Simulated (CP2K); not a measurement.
# NEXAFS of 3-formylpyrrole from linear-response TDDFT

Wanted: line positions and strengths at the C K edge of 3-formylpyrrole.

Method: linear-response TDDFT with core-valence separation, all-electron GAPW, in CP2K 2026.2.

## 1. Set-up

Bond lengths: O1–C2 1.227 Å, C2–C3 1.452 Å, C3–C4 1.423 Å, C4–C5 1.378 Å, C5–N6 1.370 Å, C3–C7 1.383 Å, N6–C7 1.369 Å, C2–H8 1.103 Å, C4–H9 1.083 Å, C5–H10 1.082 Å, N6–H11 1.012 Å, C7–H12 1.083 Å. Angles: O1–C2–C3 124.1°, O1–C2–H8 120.8°, C3–C2–H8 115.1°, C2–C3–C4 127.9°, C2–C3–C7 125.6°, C4–C3–C7 106.5°, C3–C4–C5 107.7°, C3–C4–H9 127.0°, C5–C4–H9 125.3°, C4–C5–N6 108.0°, C4–C5–H10 131.3°, N6–C5–H10 120.7°, C5–N6–C7 109.3°, C5–N6–H11 125.5°.

## 2. Relaxing the start structure

The start structure is a rough guess, built from the bonding pattern.

run.inp

```
&GLOBAL
  PROJECT mol
  RUN_TYPE GEO_OPT
  PRINT_LEVEL LOW
  PREFERRED_DIAG_LIBRARY SCALAPACK
&END GLOBAL
&MOTION
  &GEO_OPT
    OPTIMIZER BFGS
    MAX_ITER 60
    MAX_FORCE 6.0E-4
    MAX_DR 6.0E-3
    RMS_DR 3.0E-3
  &END GEO_OPT
&END MOTION
&FORCE_EVAL
  &DFT
    BASIS_SET_FILE_NAME BASIS_MOLOPT_UZH
    POTENTIAL_FILE_NAME POTENTIAL_UZH
    CHARGE 0
    &MGRID
      CUTOFF 320
      REL_CUTOFF 40
    &END MGRID
    &SCF
      EPS_SCF 1.0E-6
      MAX_SCF 60
    &END SCF
    &XC
      &XC_FUNCTIONAL PBE
      &END XC_FUNCTIONAL
    &END XC
  &END DFT
  &SUBSYS
    &CELL
      ABC 13 13 13
      PERIODIC XYZ
    &END CELL
    &TOPOLOGY
      &CENTER_COORDINATES
      &END CENTER_COORDINATES
    &END TOPOLOGY
    &COORD
      O    -2.734100   -1.085300    0.180800
      C    -2.080100   -0.098200   -0.141700
      C    -0.633800   -0.014800   -0.048900
      C     0.203200    1.082200   -0.397700
      C     1.505800    0.712800   -0.143700
      N     1.495000   -0.566600    0.346300
      C     0.203100   -1.016400    0.407500
      H    -2.577400    0.805900   -0.531500
      H    -0.109400    2.040800   -0.792500
      H     2.437500    1.248800   -0.269100
      H     2.312400   -1.097400    0.620600
      H    -0.022300   -2.011700    0.770000
    &END COORD
    &KIND O
      BASIS_SET TZV2P-MOLOPT-PBE-GTH-q6
      POTENTIAL GTH-PBE-q6
    &END KIND
    &KIND C
      BASIS_SET TZV2P-MOLOPT-PBE-GTH-q4
      POTENTIAL GTH-PBE-q4
    &END KIND
    &KIND N
      BASIS_SET TZV2P-MOLOPT-PBE-GTH-q5
      POTENTIAL GTH-PBE-q5
    &END KIND
    &KIND H
      BASIS_SET TZV2P-MOLOPT-PBE-GTH-q1
      POTENTIAL GTH-PBE-q1
    &END KIND
  &END SUBSYS
&END FORCE_EVAL
```

Run with:

```
> OMP_NUM_THREADS=2 cp2k.psmp -i run.inp -o run.out
```

Numbers of over 12 decimals in the logs are rounded to 6 here.

The log of the run:

```text
 [... set-up and first SCF ...]
    19 DIIS/Diag.  0.11E-05    1.3     0.00000064       -57.3595319447 -7.25E-13
  *** SCF run converged in    19 steps ***
  Electronic density on regular grids:        -35.9999999986        0.0000000014
  Core density on regular grids:               35.9999999977       -0.0000000023
  Total charge density on r-space grids:       -0.0000000010
  Total charge density g-space grids:          -0.0000000010
  Overlap energy of the core charge distribution:               2.66175e-06
[...]
Total charge density on r-space grids:        0.0000000558
  Total charge density g-space grids:           0.0000000558
  Overlap energy of the core charge distribution:               2.39092e-06
  Self energy of the core charge distribution:               -140.079278
  Core Hamiltonian energy:                                     42.477701
  Hartree energy:                                              56.728398
  Exchange-correlation energy:                                -16.487781
  Total energy:                                               -57.360958
 ENERGY| Total FORCE_EVAL ( QS ) energy [hartree]            -57.360958
```

It took 2.4 min on 2 threads of Arm Neoverse V2, shared host; peak memory 1.2 GiB; 4 min of CPU time.

The optimisation converged. Bond lengths (Å): O1–C2 1.233, C2–C3 1.457, C3–C4 1.435, C3–C7 1.396, C4–C5 1.377, C5–N6 1.387, N6–C7 1.363, C–H 1.083 to 1.119, N–H 1.014.

## 3. C K edge, PBEh(45%), aug-cc-pVDZ

One atom of each bonding pattern is excited: C2 (bonded to C, O and H), C3 (bonded to 3 C), C4 (bonded to 2 C and H), C5 (bonded to C, N and H) and C7 (bonded to C, N and H).

run.inp

```
&GLOBAL
  PROJECT mol
  RUN_TYPE ENERGY
  PRINT_LEVEL LOW
  PREFERRED_DIAG_LIBRARY SCALAPACK
&END GLOBAL
&FORCE_EVAL
  &DFT
    BASIS_SET_FILE_NAME EMSL_BASIS_SETS
    POTENTIAL_FILE_NAME POTENTIAL
    AUTO_BASIS RI_XAS MEDIUM
    CHARGE 0
    &MGRID
      CUTOFF 300
      REL_CUTOFF 50
      NGRIDS 5
    &END MGRID
    &QS
      METHOD GAPW
    &END QS
    &POISSON
      PERIODIC NONE
      PSOLVER WAVELET
    &END POISSON
    &SCF
      SCF_GUESS ATOMIC
      EPS_SCF 1.0E-07
      MAX_SCF 60
    &END SCF
    &XC
      &XC_FUNCTIONAL
        &HYB_GGA_XC_PBEH
          _BETA 0.45
        &END HYB_GGA_XC_PBEH
      &END XC_FUNCTIONAL
      &HF
        FRACTION 0.45
        &MEMORY
          MAX_MEMORY 4800
        &END MEMORY
      &END HF
    &END XC
    &XAS_TDP
      &DONOR_STATES
        DEFINE_EXCITED BY_INDEX
        ATOM_LIST 2 3 4 5 7
        STATE_TYPES 1s 1s 1s 1s 1s
        N_SEARCH 7
        LOCALIZE
      &END DONOR_STATES
      TAMM_DANCOFF T
      N_EXCITED 30
      GRID C 150 200
      &KERNEL
        RI_REGION 3
        &XC_FUNCTIONAL
          &HYB_GGA_XC_PBEH
            _BETA 0.45
          &END HYB_GGA_XC_PBEH
        &END XC_FUNCTIONAL
        &EXACT_EXCHANGE
          FRACTION 0.45
        &END EXACT_EXCHANGE
      &END KERNEL
    &END XAS_TDP
    &LOCALIZE
    &END LOCALIZE
  &END DFT
  &SUBSYS
    &CELL
      ABC 14 14 14
      PERIODIC NONE
    &END CELL
    &TOPOLOGY
      &CENTER_COORDINATES
      &END CENTER_COORDINATES
    &END TOPOLOGY
    &COORD
      O    -2.762910   -1.073108    0.169661
      C    -2.078151   -0.097312   -0.143807
      C    -0.626688   -0.024308   -0.042844
      C     0.207573    1.087780   -0.397786
      C     1.511161    0.723560   -0.144996
      N     1.491422   -0.571489    0.350154
      C     0.212879   -1.039035    0.419524
      H    -2.566129    0.827673   -0.541038
      H    -0.123043    2.041579   -0.795216
      H     2.446392    1.255806   -0.271632
      H     2.314327   -1.098409    0.620364
      H    -0.026835   -2.032737    0.777614
    &END COORD
    &KIND O
      BASIS_SET aug-cc-pVDZ
      POTENTIAL ALL
    &END KIND
    &KIND C
      BASIS_SET aug-cc-pVDZ
      POTENTIAL ALL
    &END KIND
    &KIND N
      BASIS_SET aug-cc-pVDZ
      POTENTIAL ALL
    &END KIND
    &KIND H
      BASIS_SET aug-cc-pVDZ
      POTENTIAL ALL
    &END KIND
  &END SUBSYS
&END FORCE_EVAL
```

The log of the run:

```text
[banner, memory and clock lines left out]
 [... set-up lines ...]
 [... banner ...]
 TOTAL NUMBERS AND MAXIMUM NUMBERS
  Total number of            - Atomic kinds:                                   4
                             - Atoms:                                         12
                             - Shell sets:                                    81
                             - Shells:                                        88
                             - Primitive Cartesian functions:                154
                             - Cartesian basis functions:                    220
                             - Spherical basis functions:                    206
  Maximum angular momentum of the orbital basis functions:                     2
 SCF PARAMETERS         Density guess:                                    ATOMIC
                        max_scf:                                              60
                        max_scf_history:                                       0
                        max_diis:                                              4
                        eps_scf:                                        1.00E-07
                        eps_scf_history:                                0.00E+00
                        eps_diis:                                       1.00E-01
                        eps_eigval:                                     1.00E-05
                        level_shift [a.u.]:                             0.000000
                        Mixing method:                           DIRECT_P_MIXING
                        No outer SCF
 Extrapolation method: initial_guess
 Number of electrons:                                                         50
 Number of occupied orbitals:                                                 25
 Number of molecular orbitals:                                                25
 Number of orbital functions:                                                206
 Number of independent orbital functions:                                    206
 SCF WAVEFUNCTION OPTIMIZATION
  Step     Update method      Time    Convergence         Total energy    Change
     1 P_Mix/Diag. 0.40E+00   17.8     2.08661230      -325.3637963545 -3.25E+02
     2 P_Mix/Diag. 0.40E+00    3.6     0.96173507      -324.2386858181  1.13E+00
     3 P_Mix/Diag. 0.40E+00    3.6     0.50717121      -323.7232884256  5.15E-01
     4 P_Mix/Diag. 0.40E+00    3.6     0.31052053      -323.4746623359  2.49E-01
     5 P_Mix/Diag. 0.40E+00    3.5     0.19040510      -323.3480216664  1.27E-01
     6 P_Mix/Diag. 0.40E+00    3.5     0.11677337      -323.2804086940  6.76E-02
     7 P_Mix/Diag. 0.40E+00    3.5     0.07170639      -323.2429614066  3.74E-02
     8 DIIS/Diag.  0.18E-02    3.5     0.08000005      -323.2216624665  2.13E-02
     9 DIIS/Diag.  0.37E-03    3.6     0.00039363      -323.1915036498  3.02E-02
    10 DIIS/Diag.  0.47E-03    3.6     0.00070091      -323.1915033107  3.39E-07
    11 DIIS/Diag.  0.46E-03    3.6     0.00053285      -323.1915039279 -6.17E-07
    12 DIIS/Diag.  0.15E-03    3.6     0.00030817      -323.1915041678 -2.40E-07
    13 DIIS/Diag.  0.42E-04    3.6     0.00003499      -323.1915041884 -2.06E-08
    14 DIIS/Diag.  0.27E-04    3.6     0.00000935      -323.1915041890 -6.43E-10
    15 DIIS/Diag.  0.22E-05    3.6     0.00000682      -323.1915041893 -3.14E-10
    16 DIIS/Diag.  0.83E-06    3.6     0.00000200      -323.1915041893 -1.47E-11
    17 DIIS/Diag.  0.98E-06    3.7     0.00000086      -323.1915041893 -8.53E-13
    18 DIIS/Diag.  0.27E-06    3.6     0.00000039      -323.1915041893 -1.25E-12
    19 DIIS/Diag.  0.16E-06    3.7     0.00000011      -323.1915041893  1.71E-13
    20 DIIS/Diag.  0.67E-07    3.6     0.00000005      -323.1915041893 -1.14E-13
  *** SCF run converged in    20 steps ***
  Electronic density on regular grids:        -36.9631915844       13.0368084156
  Core density on regular grids:               50.0000000000       -0.0000000000
  Hard and soft densities (Lebedev):         -274.4006155111     -261.3638065931
  Total Rho_soft + Rho1_hard - Rho1_soft      -50.0000005024
  Total charge density (r-space):              -0.0000005024
  Total Rho_soft + Rho0_soft (g-space):        -0.0000005812
  Overlap energy of the core charge distribution:               8.97703e-06
  Self energy of the core charge distribution:               -273.325800
  Core Hamiltonian energy:                                    -48.228025
  Hartree energy:                                              99.939083
  Exchange-correlation energy:                                -10.101916
  Hartree-Fock Exchange energy:                               -19.113267
  GAPW| Exc from hard and soft atomic rho1:                   -14.882851
  GAPW| local Eh = 1 center integrals:                        -57.478737
  Total energy:                                              -323.191504
  !===========================================================================!
  !                              XAS TDP                                      !
  !    Starting TDDFPT driven X-rays absorption spectroscopy calculations     !
  !===========================================================================!
  # Create and initialize the XAS_TDP environment
 LOCALIZE| The spread relative to a set of orbitals is computed
[...]
[... set-up lines ...]
  XAS_TDP| Exact Exchange Kernel: Yes
  EXACT_EXCHANGE| Scale: 0.450
  EXACT_EXCHANGE| Potential : Coulomb
  EXACT_EXCHANGE| EPS_SCREENING: 1.0E-08
  XAS_TDP| Overlap matrix occupation:  1.00
  # Localizing core orbitals for better identification
    Spread Functional     sum_in -w_i ln(|z_in|^2)    sum_in w_i(1-|z_in|^2)
                          sum_in w_i(1-|z_in|^2)/n
    Initial Spread (Berry) :                 0.7182012458        0.7174174912
                                             0.1024882130
    Localization by iterative Jacobi rotation
    Localization  for spin   1 converged in      2 iterations
    Spread Functional     sum_in -w_i ln(|z_in|^2)    sum_in w_i(1-|z_in|^2)
                          sum_in w_i(1-|z_in|^2)/n
    Total Spread (Berry) :                   0.6166153406        0.6160859687
                                             0.0880122812
  # Diagonalize localized MOs wrt the KS matrix in the subspace of each excited
    atom for better donor state identification.
  # Assign the relevant subset of the    7  lowest energy MOs to excited atoms
                    Associated    Associated        Distance to   MO spread (Ang^2)
  Spin  MO index    atom index     atom kind    MO center (Ang)   -w_i ln(|z_ij|^2)
     1         3             2             C          7.943E-05           2.755E-02
     1         4             7             C          1.052E-04           2.757E-02
     1         5             5             C          1.003E-04           2.757E-02
     1         6             4             C          2.011E-05           2.757E-02
     1         7             3             C          1.937E-05           2.758E-02
  # Integrating the xc kernel on the atomic grids ...
      Excited atom, natoms in RI_REGION:
                 2                    8
                 3                   10
                 4                    9
                 5                    8
                 7                    9
  # Computing the RI 3-center Coulomb integrals ...
  # Computing the RI 3-center Exchange integrals for batch    1(/   3) of 2 atoms of kind: C
  # Start of calculations for donor state of type 1s for atom   4 of kind C
    The following localized MO(s) have been associated with the donor state(s)
    based on the overlap with the components of a minimal STO basis:
                                             Spin   MO index     overlap(sum)
                                                1          6          0.97376
    The next best overlap for spin 1 is 0.00000 for MO with index    1
    Mulliken population analysis retricted to the associated MO(s) yields:
                                                  Spin  MO index     charge
                                                     1         6      0.972
    Calculations done:
    First singlet XAS excitation energy (eV):                281.800155
  # Start of calculations for donor state of type 1s for atom   5 of kind C
    The following localized MO(s) have been associated with the donor state(s)
    based on the overlap with the components of a minimal STO basis:
                                             Spin   MO index     overlap(sum)
                                                1          5          0.98443
    The next best overlap for spin 1 is 0.00000 for MO with index    1
    Mulliken population analysis retricted to the associated MO(s) yields:
                                                  Spin  MO index     charge
                                                     1         5      0.984
    Calculations done:
    First singlet XAS excitation energy (eV):                282.742142
  # Computing the RI 3-center Exchange integrals for batch    2(/   3) of 1 atoms of kind: C
  # Start of calculations for donor state of type 1s for atom   7 of kind C
    The following localized MO(s) have been associated with the donor state(s)
    based on the overlap with the components of a minimal STO basis:
                                             Spin   MO index     overlap(sum)
                                                1          4          0.98173
    The next best overlap for spin 1 is 0.00000 for MO with index    1
    Mulliken population analysis retricted to the associated MO(s) yields:
                                                  Spin  MO index     charge
                                                     1         4      0.981
    Calculations done:
    First singlet XAS excitation energy (eV):                281.846830
  # Computing the RI 3-center Exchange integrals for batch    3(/   3) of 2 atoms of kind: C
  # Start of calculations for donor state of type 1s for atom   2 of kind C
    The following localized MO(s) have been associated with the donor state(s)
    based on the overlap with the components of a minimal STO basis:
                                             Spin   MO index     overlap(sum)
                                                1          3          0.99499
    The next best overlap for spin 1 is 0.00000 for MO with index    1
    Mulliken population analysis retricted to the associated MO(s) yields:
                                                  Spin  MO index     charge
                                                     1         3      0.995
    Calculations done:
    First singlet XAS excitation energy (eV):                281.600894
  # Start of calculations for donor state of type 1s for atom   3 of kind C
    The following localized MO(s) have been associated with the donor state(s)
    based on the overlap with the components of a minimal STO basis:
                                             Spin   MO index     overlap(sum)
                                                1          7          0.98424
    The next best overlap for spin 1 is 0.00000 for MO with index    1
    Mulliken population analysis retricted to the associated MO(s) yields:
                                                  Spin  MO index     charge
                                                     1         7      0.983
    Calculations done:
    First singlet XAS excitation energy (eV):                281.615563
  !===========================================================================!
  !     End of TDDFPT driven X-rays absorption spectroscopy calculations      !
  !===========================================================================!
 ENERGY| Total FORCE_EVAL ( QS ) energy [hartree]           -323.191504
```

It took 1.9 min on 2 threads; peak memory 2.5 GiB; 3.3 min of CPU time.

(Continued in part 2 of 3.)

[Banner, clock and machine lines of the logs are left out without a mark of their own.]

[Logs are printed without paths, hosts, clocks, repeated set-up lines and the standing remarks that a program may print on its own settings, such as how far it seeks lower states.]

[Hosts, paths, dates, database ids (printed as entryN), source tags and the programs' standing remarks are cut or masked in the printed files.]
